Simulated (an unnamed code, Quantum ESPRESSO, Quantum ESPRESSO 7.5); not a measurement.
**Complex bands of CaF2, fluorite type, lattice constant set to 5.39 Å**

Aim: how fast states decay in the gap of CaF2, fluorite type, lattice constant set to 5.39 Å.

Calculated with Quantum ESPRESSO 7.5; plane-wave DFT, LDA, GBRV ultrasoft pseudopotentials (cross-check by the unnamed code with PAW datasets).

This is a report of a sequence of runs, with most program output left out.

## (1) The starting structure

It takes space group Fm-3m (No. 225, cubic). Conventional cell: a = 5.390 Å, b = 5.390 Å, c = 5.390 Å, α = 90.00°, β = 90.00°, γ = 90.00°. Nearest to Ca lie 8 F at 2.33 Å. Nearest to F lie 4 Ca at 2.33 Å. Farther neighbours and most contacts between anions are not listed.

## (2) Ground state

pwcond needs a cell whose third axis lies along the current and stands perpendicular to the other two.

The input, scf.in:

```
&control
  prefix = 'scf'
  outdir = './out'
  pseudo_dir = './pseudo'
  calculation = 'scf'
  tprnfor = .true.
/
&system
  ibrav = 0
  nat = 6
  ntyp = 2
  ecutwfc = 40
  ecutrho = 200
  occupations = 'fixed'
  nbnd = 28
/
&electrons
  conv_thr = 1e-09
  mixing_beta = 0.6
  electron_maxstep = 120
/
ATOMIC_SPECIES
  Ca  40.0780  ca_lda_v1.uspp.F.UPF
  F   18.9984  f_lda_v1.4.uspp.F.UPF
CELL_PARAMETERS angstrom
  3.81130555059549 0.00000000000000 0.00000000000000
  0.00000000000000 3.81130555059549 0.00000000000000
  0.00000000000000 0.00000000000000 5.39000000000000
ATOMIC_POSITIONS crystal
  Ca  0.000000000000 0.000000000000 0.000000000000
  F   0.500000000000 0.000000000000 0.250000000000
  F   0.000000000000 0.500000000000 0.250000000000
  Ca  0.500000000000 0.500000000000 0.500000000000
  F   0.500000000000 0.000000000000 0.750000000000
  F   0.000000000000 0.500000000000 0.750000000000
K_POINTS automatic
  6 6 6 0 0 0
```

Run with:

```sh
OMP_NUM_THREADS=1 mpirun -n 2 pw.x -nk 2 -in scf.in > scf.out
```

Numbers from this step:

```
free energy                          : -4696.4902 eV
valence top, on the run's zero       : 3.332 eV
conduction bottom, on the run's zero : 10.47 eV
gap by band count                    : 7.138 eV
```

The run needed 10 iterations to bring the estimated error under 1e-09 Ry.

## (3) Complex bands with pwcond.x

ikind = 0 solves one period of the crystal for all kz, real and complex, at each energy and k across. ewind and epsproj trim the two-dimensional plane-wave basis; nz1 sets the subslabs.

The input, cbs.in:

```
&inputcond
  outdir = './out'
  prefixl = 'scf'
  band_file = 'cbs'
  ikind = 0
  ewind = 4.0
  epsproj = 1e-05
  nz1 = 7
  energy0 = 8.96
  denergy = -0.28
/
4
  0.00000000 0.00000000 1.00000000
  0.50000000 0.00000000 1.00000000
  0.50000000 0.50000000 1.00000000
  0.25000000 0.00000000 1.00000000
40
```

Run with:

```sh
OMP_NUM_THREADS=1 mpirun -n 2 pwcond.x -in cbs.in > cbs.out
```

Read from the output:

* peak of the smallest κ at the zone centre: 0.507 Å⁻¹
* energy of the peak at the zone centre: 3.36 eV
* peak of the smallest κ at (1/2, 0): 0.702 Å⁻¹
* peak of the smallest κ at (1/2, 1/2): 0.859 Å⁻¹
* peak of the smallest κ at (1/4, 0): 0.599 Å⁻¹

K across = (0, 0) in the cell's reciprocal vectors; values within 0.0025 1/Å of each other count once, columns are sorted by size at each energy, a dash where no further value was kept. Im kz of the slowest decaying states against energy, zero at the highest filled level of the SCF mesh:

| energy (eV) | decay 1 (Å⁻¹) | decay 2 (Å⁻¹) | decay 3 (Å⁻¹) |
| --- | --- | --- | --- |
| -1.96 | 0.941 | 1.35 | 1.37 |
| -1.68 | 0.183 | 0.928 | 1.34 |
| -1.40 | 0.388 | 0.901 | 1.33 |
| -1.12 | 0.451 | 0.857 | 1.31 |
| -0.84 | 0.448 | 0.791 | 1.30 |
| -0.56 | 0.351 | 0.677 | 1.29 |
| -0.28 | 0.247 | 1.27 | 1.28 |
| 0.00 | 0.198 | 0.581 | 1.26 |
| 0.28 | 0.227 | 0.276 | 0.721 |
| 0.56 | 0.313 | 0.33 | 0.808 |
| 1.12 | 0.403 | 0.419 | 0.92 |
| 1.40 | 0.429 | 0.457 | 0.96 |
| 1.68 | 0.451 | 0.488 | 0.993 |
| 1.96 | 0.468 | 0.514 | 1.02 |
| 2.24 | 0.482 | 0.536 | 1.05 |
| 2.52 | 0.492 | 0.554 | 1.07 |
| 2.80 | 0.5 | 0.57 | 1.07 |
| 3.08 | 0.505 | 0.583 | 1.05 |
| 3.36 | 0.507 | 0.594 | 1.03 |
| 3.64 | 0.507 | 0.603 | 1.01 |
| 3.92 | 0.503 | 0.61 | 0.983 |
| 4.20 | 0.497 | 0.615 | 0.957 |
| 4.48 | 0.488 | 0.618 | 0.929 |
| 4.76 | 0.476 | 0.62 | 0.9 |
| 5.04 | 0.46 | 0.62 | 0.869 |
| 5.32 | 0.44 | 0.618 | 0.836 |
| 5.60 | 0.415 | 0.615 | 0.8 |
| 5.88 | 0.385 | 0.61 | 0.761 |
| 6.44 | 0.3 | 0.594 | 0.672 |
| 6.72 | 0.237 | 0.583 | 0.619 |
| 7.00 | 0.138 | 0.557 | 0.57 |
| 7.28 | 0.482 | 0.554 | 0.735 |
| 7.56 | 0.385 | 0.535 | 0.71 |
| 7.84 | 0.231 | 0.512 | 0.683 |
| 8.12 | 0.485 | 0.652 | 0.746 |
| 8.40 | 0.452 | 0.615 | 0.653 |
| 8.68 | 0.106 | 0.411 | 0.536 |
| 8.96 | 0.119 | 0.36 | 0.371 |

K across = (0, 0) in the cell's reciprocal vectors. Re kz of states that move upwards against energy, zero at the highest filled level of the SCF mesh:

| energy (eV) | channel 1 (Å⁻¹) | channel 2 (Å⁻¹) | channel 3 (Å⁻¹) | channel 4 (Å⁻¹) |
| --- | --- | --- | --- | --- |
| -1.96 | -0.436 | -0.436 | 0.313 | 0.523 |
| -1.40 | -0.483 | 0.532 | - | - |
| -0.84 | -0.450 | -0.320 | - | - |
| -0.28 | -0.243 | -0.0467 | 0.490 | 0.490 |
| 0.00 | -0.0141 | - | - | - |
| 0.28 | - | - | - | - |
| 0.84 | - | - | - | - |
| 1.40 | - | - | - | - |
| 1.96 | - | - | - | - |
| 2.52 | - | - | - | - |
| 3.08 | - | - | - | - |
| 3.64 | - | - | - | - |
| 3.92 | - | - | - | - |
| 4.48 | - | - | - | - |
| 5.04 | - | - | - | - |
| 5.60 | - | - | - | - |
| 6.16 | - | - | - | - |
| 6.72 | - | - | - | - |
| 7.28 | 0.145 | - | - | - |
| 7.84 | 0.334 | - | - | - |
| 8.40 | 0.454 | 0.487 | - | - |
| 8.96 | - | - | - | - |

K across = (1/2, 0) in the cell's reciprocal vectors; values within 0.0025 1/Å of each other count once, columns are sorted by size at each energy, a dash where no further value was kept. The Im kz of the slowest decaying states by energy, zero at the highest filled level of the SCF mesh:

| energy (eV) | decay 1 (Å⁻¹) | decay 2 (Å⁻¹) | decay 3 (Å⁻¹) |
| --- | --- | --- | --- |
| -1.96 | 0.472 | 0.475 | - |
| -1.68 | 0.142 | 0.152 | 0.175 |
| -1.12 | 0.143 | 1.73 | 1.80 |
| -0.84 | 0.155 | 0.164 | 0.326 |
| -0.56 | 0.441 | 0.444 | 0.524 |
| 0.00 | 0.238 | 0.664 | 0.73 |
| 0.28 | 0.345 | 0.731 | 0.797 |
| 0.56 | 0.415 | 0.785 | 0.85 |
| 1.12 | 0.511 | 0.866 | 0.929 |
| 1.40 | 0.546 | 0.897 | 0.958 |
| 1.68 | 0.575 | 0.924 | 0.982 |
| 2.24 | 0.621 | 0.966 | 1.01 |
| 2.52 | 0.639 | 0.984 | 1.02 |
| 2.80 | 0.654 | 0.998 | 1.03 |
| 3.36 | 0.678 | 1.02 | 1.03 |
| 3.64 | 0.687 | 1.03 | 1.03 |
| 4.20 | 0.698 | 1.01 | 1.04 |
| 4.48 | 0.701 | 0.993 | 1.05 |
| 4.76 | 0.702 | 0.976 | 1.05 |
| 5.32 | 0.697 | 0.938 | 1.05 |
| 5.60 | 0.69 | 0.918 | 1.05 |
| 5.88 | 0.679 | 0.897 | 1.05 |
| 6.44 | 0.643 | 0.86 | 1.04 |
| 6.72 | 0.617 | 0.844 | 1.03 |
| 7.00 | 0.584 | 0.83 | 1.02 |
| 7.56 | 0.495 | 0.81 | 0.998 |
| 7.84 | 0.435 | 0.803 | 0.98 |
| 8.12 | 0.36 | 0.8 | 0.957 |
| 8.68 | 0.81 | 0.886 | 0.954 |
| 8.96 | 0.821 | 0.833 | 0.842 |

K across = (1/2, 1/2) in the cell's reciprocal vectors; values within 0.0025 1/Å of each other count once, columns are sorted by size at each energy, a dash where no further value was kept. Im kz of the slowest decaying states against energy, zero at the highest filled level of the SCF mesh:

| energy (eV) | decay 1 (Å⁻¹) | decay 2 (Å⁻¹) | decay 3 (Å⁻¹) |
| --- | --- | --- | --- |
| -1.96 | 0.315 | 1.21 | 1.83 |
| -1.68 | 0.15 | 0.156 | 1.13 |
| -1.40 | 0.361 | 1.04 | - |
| -1.12 | 0.472 | 0.927 | 1.77 |
| -0.84 | 0.55 | 0.772 | - |
| -0.56 | 0.516 | 0.611 | - |
| -0.28 | 0.145 | 0.149 | 0.201 |
| 0.00 | 0.357 | 0.702 | 1.68 |
| 0.28 | 0.451 | 0.598 | 0.737 |
| 0.56 | 0.519 | 0.766 | - |
| 1.12 | 0.616 | 0.814 | 0.949 |
| 1.40 | 0.653 | 0.833 | 1.01 |
| 1.68 | 0.685 | 0.849 | 1.05 |
| 1.96 | 0.712 | 0.862 | 1.09 |
| 2.24 | 0.736 | 0.873 | 1.12 |
| 2.52 | 0.757 | 0.882 | 1.14 |
| 2.80 | 0.775 | 0.888 | 1.16 |
| 3.08 | 0.792 | 0.892 | 1.18 |
| 3.36 | 0.807 | 0.893 | 1.19 |
| 3.64 | 0.82 | 0.892 | 1.21 |
| 3.92 | 0.832 | 0.888 | 1.21 |
| 4.20 | 0.843 | 0.881 | 1.22 |
| 4.48 | 0.853 | 0.872 | 1.23 |
| 4.76 | 0.859 | 0.862 | 1.23 |
| 5.04 | 0.842 | 0.87 | 1.23 |
| 5.32 | 0.821 | 0.877 | 1.23 |
| 5.60 | 0.796 | 0.884 | 1.23 |
| 5.88 | 0.766 | 0.89 | 1.22 |
| 6.44 | 0.689 | 0.902 | 1.20 |
| 6.72 | 0.64 | 0.907 | 1.18 |
| 7.00 | 0.581 | 0.912 | 1.17 |
| 7.28 | 0.507 | 0.917 | 1.16 |
| 7.56 | 0.409 | 0.922 | 1.13 |
| 7.84 | 0.25 | 0.926 | 1.09 |
| 8.12 | 0.931 | 1.05 | 1.12 |
| 8.40 | 0.135 | 0.14 | 0.936 |
| 8.68 | 0.26 | 0.94 | 0.944 |
| 8.96 | 0.295 | 0.88 | 0.945 |

K across = (1/4, 0) in the cell's reciprocal vectors; values within 0.0025 1/Å of each other count once, columns are sorted by size at each energy, a dash where no further value was kept. Im kz of the slowest decaying states against energy, zero at the highest filled level of the SCF mesh:

| energy (eV) | decay 1 (Å⁻¹) | decay 2 (Å⁻¹) | decay 3 (Å⁻¹) |
| --- | --- | --- | --- |
| -1.96 | 0.591 | 0.599 | 1.04 |
| -1.40 | 0.012 | 0.278 | 0.667 |
| -0.84 | 0.202 | 0.265 | 0.53 |
| -0.28 | 0.493 | 0.676 | 0.955 |
| 0.00 | 0.15 | 0.218 | 0.638 |
| 0.56 | 0.357 | 0.368 | 0.795 |
| 1.12 | 0.451 | 0.457 | 0.889 |
| 1.68 | 0.507 | 0.524 | 0.954 |
| 2.24 | 0.546 | 0.57 | 1.00 |
| 2.80 | 0.573 | 0.603 | 1.04 |
| 3.36 | 0.59 | 0.626 | 1.06 |
| 3.64 | 0.595 | 0.634 | 1.08 |
| 4.20 | 0.599 | 0.645 | 1.07 |
| 4.76 | 0.595 | 0.649 | 1.01 |
| 5.32 | 0.581 | 0.645 | 0.949 |
| 5.88 | 0.554 | 0.632 | 0.887 |
| 6.44 | 0.51 | 0.607 | 0.825 |
| 7.00 | 0.44 | 0.56 | 0.763 |
| 7.28 | 0.391 | 0.521 | 0.718 |
| 7.84 | 0.235 | 0.378 | 0.637 |
| 8.40 | 0.56 | 0.606 | 0.801 |
| 8.96 | 0.105 | 0.468 | 0.481 |

## (4) Complex bands with pwcond.x, with nz1 = 11

How much does a setting matter? One run is repeated with a change.

cbs.w.in, as its differences from the input of step 3:

```diff
@@ -3,3 +3,3 @@
   prefixl = 'scf'
-  band_file = 'cbs'
+  band_file = 'cbs.w'
   ikind = 0
@@ -7,3 +7,3 @@
   epsproj = 1e-05
-  nz1 = 7
+  nz1 = 11
   energy0 = 8.96
```

Run with:

```sh
OMP_NUM_THREADS=1 mpirun -n 2 pwcond.x -in cbs.w.in > cbs.w.out
```

Beside the run it was changed from:

| quantity | this run | unchanged run | difference |
| --- | --- | --- | --- |
| peak of the smallest κ at the zone centre (Å⁻¹) | 0.507 | 0.507 | 0 |
| peak of the smallest κ at (1/2, 0) (Å⁻¹) | 0.702 | 0.702 | 0 |
| peak of the smallest κ at (1/2, 1/2) (Å⁻¹) | 0.859 | 0.859 | 0 |

The physical values in this table stay within 0.05 %.

## (5) The same in the unnamed code

A second code with its own PAW datasets, on the same atoms.

Level of this step: plane-wave DFT, LDA, unnamed-code PAW (unnamed code).

The input, input.yaml:

```yaml
crystal:
  lattice:
    - [3.8113055506, 0.0, 0.0]
    - [0.0, 3.8113055506, 0.0]
    - [0.0, 0.0, 5.39]
  atoms:
    - { symbol: Ca, position: [0.0, 0.0, 0.0] }
    - { symbol: F, position: [0.5, 0.0, 0.25] }
    - { symbol: F, position: [0.0, 0.5, 0.25] }
    - { symbol: Ca, position: [0.5, 0.5, 0.5] }
    - { symbol: F, position: [0.5, 0.0, 0.75] }
    - { symbol: F, position: [0.0, 0.5, 0.75] }
kpoints:
  mp_grid: { grid: [6, 6, 6] }
hamiltonian:
  xc: lda
scf:
  occupations: { method: fixed }
  convergence: { dr2_threshold: 1.0e-09 }
output:
  transmission:
    leads: [[0, 0]]
    kpoints: [[0, 0], [0.5, 0], [0.5, 0.5], [0.25, 0]]
    e_range: [-1.96, 8.96]
    de: 0.28
```

Run with:

```sh
dft run input.yaml --threads 2 --pin off --max-ram 4096MiB --backend cpu --events-out ev --progress --plain --runs-dir out
```

It took 19 s on 2 threads; peak memory 0.39 GiB.

This step gave:

* free energy: -6733.2818 eV
* gap by band count: 7.161 eV
* symmetry operations: 32
* slowest decay at the grid energy nearest mid-gap: 0.5086 Å⁻¹
* peak of the smallest κ at the zone centre: 0.5089 Å⁻¹
* peak of the smallest κ at (1/2, 0): 0.7037 Å⁻¹
* peak of the smallest κ at (1/2, 1/2): 0.8601 Å⁻¹
* peak of the smallest κ at (1/4, 0): 0.6011 Å⁻¹
* valence top, on the run's zero: 3.284 eV

K across = (0, 0) in the cell's reciprocal vectors; values within 0.0025 1/Å of each other count once, columns are sorted by size at each energy, a dash where no further value was kept. The Im kz of the slowest decaying states by energy, zero at the highest filled level of the SCF mesh:

| energy (eV) | decay 1 (Å⁻¹) | decay 2 (Å⁻¹) | decay 3 (Å⁻¹) |
| --- | --- | --- | --- |
| -1.96 | 0.941 | 1.35 | 1.38 |
| -1.68 | 0.182 | 0.928 | 1.34 |
| -1.12 | 0.451 | 0.858 | 1.32 |
| -0.84 | 0.449 | 0.791 | 1.30 |
| -0.56 | 0.351 | 0.676 | 1.29 |
| 0.00 | 0.0176 | 0.200 | 0.583 |
| 0.28 | 0.229 | 0.277 | 0.723 |
| 0.56 | 0.314 | 0.331 | 0.809 |
| 1.12 | 0.404 | 0.420 | 0.921 |
| 1.40 | 0.431 | 0.458 | 0.961 |
| 1.68 | 0.452 | 0.489 | 0.994 |
| 2.24 | 0.483 | 0.537 | 1.05 |
| 2.52 | 0.494 | 0.555 | 1.07 |
| 2.80 | 0.502 | 0.571 | 1.07 |
| 3.36 | 0.509 | 0.595 | 1.03 |
| 3.64 | 0.509 | 0.604 | 1.01 |
| 4.20 | 0.500 | 0.616 | 0.958 |
| 4.48 | 0.491 | 0.620 | 0.930 |
| 4.76 | 0.479 | 0.621 | 0.901 |
| 5.32 | 0.443 | 0.620 | 0.837 |
| 5.60 | 0.419 | 0.616 | 0.801 |
| 5.88 | 0.389 | 0.611 | 0.763 |
| 6.44 | 0.305 | 0.596 | 0.673 |
| 6.72 | 0.244 | 0.585 | 0.620 |
| 7.00 | 0.150 | 0.559 | 0.571 |
| 7.56 | 0.387 | 0.536 | 0.711 |
| 7.84 | 0.234 | 0.514 | 0.684 |
| 8.12 | 0.487 | 0.653 | 0.747 |
| 8.68 | 0.105 | 0.413 | 0.537 |
| 8.96 | 0.120 | 0.361 | 0.371 |

K across = (0, 0) in the cell's reciprocal vectors. Re kz of states that move upwards against energy, zero at the highest filled level of the SCF mesh:

| energy (eV) | channel 1 (Å⁻¹) | channel 2 (Å⁻¹) | channel 3 (Å⁻¹) | channel 4 (Å⁻¹) |
| --- | --- | --- | --- | --- |
| -1.96 | -0.439 | -0.439 | 0.312 | 0.522 |
| -1.40 | -0.484 | 0.532 | - | - |
| -0.84 | -0.450 | -0.320 | - | - |
| -0.28 | -0.242 | -0.0432 | 0.500 | 0.500 |
| 0.00 | - | - | - | - |
| 0.28 | - | - | - | - |
| 0.84 | - | - | - | - |
| 1.40 | - | - | - | - |
| 1.96 | - | - | - | - |
| 2.52 | - | - | - | - |
| 3.08 | - | - | - | - |
| 3.64 | - | - | - | - |
| 3.92 | - | - | - | - |
| 4.48 | - | - | - | - |
| 5.04 | - | - | - | - |
| 5.60 | - | - | - | - |
| 6.16 | - | - | - | - |
| 6.72 | - | - | - | - |
| 7.28 | 0.132 | - | - | - |
| 7.84 | 0.328 | - | - | - |
| 8.40 | 0.451 | 0.482 | - | - |
| 8.96 | - | - | - | - |

K across = (1/2, 0) in the cell's reciprocal vectors; values within 0.0025 1/Å of each other count once, columns are sorted by size at each energy, a dash where no further value was kept. The Im kz of the slowest decaying states by energy, zero at the highest filled level of the SCF mesh:

| energy (eV) | decay 1 (Å⁻¹) | decay 2 (Å⁻¹) | decay 3 (Å⁻¹) |
| --- | --- | --- | --- |
| -1.96 | 0.474 | 0.477 | - |
| -1.68 | 0.147 | 0.172 | - |
| -1.12 | 0.143 | - | - |
| -0.84 | 0.167 | 0.333 | - |
| -0.56 | 0.445 | 0.529 | - |
| 0.00 | 0.240 | 0.666 | 0.733 |
| 0.28 | 0.346 | 0.734 | 0.799 |
| 0.56 | 0.417 | 0.787 | 0.852 |
| 1.12 | 0.512 | 0.868 | 0.931 |
| 1.40 | 0.547 | 0.899 | 0.960 |
| 1.68 | 0.576 | 0.926 | 0.984 |
| 2.24 | 0.622 | 0.968 | 1.02 |
| 2.52 | 0.640 | 0.985 | 1.03 |
| 2.80 | 0.656 | 1.00 | 1.03 |
| 3.36 | 0.679 | 1.02 | 1.03 |
| 3.64 | 0.688 | 1.03 | 1.03 |
| 4.20 | 0.700 | 1.01 | 1.05 |
| 4.48 | 0.703 | 0.994 | 1.05 |
| 4.76 | 0.704 | 0.977 | 1.05 |
| 5.32 | 0.698 | 0.939 | 1.06 |
| 5.60 | 0.691 | 0.919 | 1.05 |
| 5.88 | 0.681 | 0.898 | 1.05 |
| 6.44 | 0.645 | 0.861 | 1.04 |
| 6.72 | 0.619 | 0.845 | 1.04 |
| 7.00 | 0.586 | 0.832 | 1.03 |
| 7.56 | 0.497 | 0.811 | 1.00 |
| 7.84 | 0.437 | 0.805 | 0.982 |
| 8.12 | 0.363 | 0.801 | 0.959 |
| 8.68 | 0.812 | 0.888 | 0.956 |
| 8.96 | 0.824 | 0.834 | 0.845 |

K across = (1/2, 1/2) in the cell's reciprocal vectors; values within 0.0025 1/Å of each other count once, columns are sorted by size at each energy, a dash where no further value was kept. Im kz of the slowest decaying states against energy, zero at the highest filled level of the SCF mesh:

| energy (eV) | decay 1 (Å⁻¹) | decay 2 (Å⁻¹) | decay 3 (Å⁻¹) |
| --- | --- | --- | --- |
| -1.96 | 0.316 | 1.21 | - |
| -1.68 | 0.153 | 1.13 | - |
| -1.12 | 0.473 | 0.927 | - |
| -0.84 | 0.552 | 0.772 | - |
| -0.56 | 0.516 | 0.613 | - |
| 0.00 | 0.0488 | 0.359 | 0.704 |
| 0.28 | 0.452 | 0.601 | 0.738 |
| 0.56 | 0.520 | 0.768 | - |
| 1.12 | 0.617 | 0.816 | 0.951 |
| 1.40 | 0.654 | 0.834 | 1.01 |
| 1.68 | 0.686 | 0.850 | 1.05 |
| 2.24 | 0.737 | 0.875 | 1.12 |
| 2.52 | 0.758 | 0.883 | 1.14 |
| 2.80 | 0.777 | 0.889 | 1.16 |
| 3.36 | 0.808 | 0.895 | 1.20 |
| 3.64 | 0.821 | 0.893 | 1.21 |
| 4.20 | 0.844 | 0.883 | 1.22 |
| 4.48 | 0.854 | 0.873 | 1.23 |
| 4.76 | 0.860 | 0.863 | 1.23 |
| 5.32 | 0.823 | 0.879 | 1.23 |
| 5.60 | 0.797 | 0.885 | 1.23 |
| 5.88 | 0.768 | 0.892 | 1.22 |
| 6.44 | 0.691 | 0.903 | 1.20 |
| 6.72 | 0.642 | 0.908 | 1.18 |
| 7.00 | 0.583 | 0.913 | 1.17 |
| 7.56 | 0.412 | 0.923 | 1.14 |
| 7.84 | 0.254 | 0.928 | 1.09 |
| 8.12 | 0.933 | 1.05 | 1.12 |
| 8.68 | 0.261 | 0.942 | 0.947 |
| 8.96 | 0.296 | 0.883 | 0.947 |

K across = (1/4, 0) in the cell's reciprocal vectors; values within 0.0025 1/Å of each other count once, columns are sorted by size at each energy, a dash where no further value was kept. The Im kz of the slowest decaying states by energy, zero at the highest filled level of the SCF mesh:

| energy (eV) | decay 1 (Å⁻¹) | decay 2 (Å⁻¹) | decay 3 (Å⁻¹) |
| --- | --- | --- | --- |
| -1.96 | 0.592 | 0.597 | 1.04 |
| -1.68 | 0.674 | 0.685 | 0.879 |
| -1.12 | 0.340 | 0.560 | 0.631 |
| -0.84 | 0.171 | 0.266 | 0.531 |
| -0.56 | 1.01 | 1.41 | - |
| 0.00 | 0.153 | 0.220 | 0.639 |
| 0.28 | 0.282 | 0.309 | 0.730 |
| 0.56 | 0.358 | 0.369 | 0.796 |
| 1.12 | 0.453 | 0.459 | 0.890 |
| 1.40 | 0.483 | 0.495 | 0.925 |
| 1.68 | 0.508 | 0.525 | 0.955 |
| 2.24 | 0.547 | 0.571 | 1.00 |
| 2.52 | 0.562 | 0.589 | 1.02 |
| 2.80 | 0.574 | 0.605 | 1.04 |
| 3.36 | 0.591 | 0.628 | 1.07 |
| 3.64 | 0.597 | 0.636 | 1.08 |
| 4.20 | 0.601 | 0.647 | 1.07 |
| 4.48 | 0.600 | 0.650 | 1.04 |
| 4.76 | 0.597 | 0.650 | 1.01 |
| 5.32 | 0.583 | 0.646 | 0.950 |
| 5.60 | 0.572 | 0.641 | 0.919 |
| 5.88 | 0.556 | 0.634 | 0.888 |
| 6.44 | 0.513 | 0.609 | 0.826 |
| 6.72 | 0.482 | 0.589 | 0.796 |
| 7.00 | 0.444 | 0.562 | 0.764 |
| 7.56 | 0.332 | 0.466 | 0.677 |
| 7.84 | 0.243 | 0.380 | 0.638 |
| 8.12 | 0.0508 | 0.231 | 0.601 |
| 8.68 | 0.520 | 0.564 | 0.669 |
| 8.96 | 0.101 | 0.470 | 0.483 |

## (6) By hand

T falls as exp(−2κd). With κ = 0.507 1/Å, 10 Å of barrier pass exp(−2 × 0.507 × 10) = 3.9e-5 of that channel, interfaces aside.

## (7) What came out

* gap on the SCF mesh: 7.14 eV
* smallest κ at mid-gap among the four k points, at the zone centre: 0.507 Å⁻¹
* peak of the smallest κ in the stop band at the zone centre: 0.507 Å⁻¹
* peak of the smallest κ in the stop band at (1/2, 0): 0.702 Å⁻¹
* peak of the smallest κ in the stop band at (1/2, 1/2): 0.859 Å⁻¹
* peak of the smallest κ in the stop band at (1/4, 0): 0.599 Å⁻¹
* energy of the peak at the zone centre, over the highest filled level: 3.36 eV
* peak at the zone centre by the unnamed code: 0.509 Å⁻¹

**Reading.** With a gap of 7.14 eV on the mesh, the smallest κ at mid-gap among the four k points, at the zone centre is 0.507 Å⁻¹ (LDA, GBRV ultrasoft). For a barrier with the Fermi level at mid-gap the slowest state found, at the zone centre, loses a factor of ten in probability every 2.3 Å or so. Stop bands away from the zone centre are mostly wider than the gap, so their peaks can lie above the conduction bottom. At the zone centre pwcond's peak is 0.507 and the unnamed code's 0.509 1/Å, 0 % apart. The cell is the a/√2 one, turned by 45°, with two primitive cells, so X along [001] folds onto kz = 0. A semilocal gap is too small, often by a third to a half and by more in narrow-gap crystals, so real barriers decay faster.

[Logs are printed without paths, hosts, clocks, repeated set-up lines and the standing remarks that a program may print on its own settings, such as how far it seeks lower states.]

[Hosts, paths, dates, database ids (printed as entryN), source tags and the programs' standing remarks are cut or masked in the printed files.]

[Maps of the electrostatic potential energy from the unnamed code leave out the sawtooth potential of an applied field or a dipole correction, so their vacuum need not be flat; planar profiles and work functions include it.]
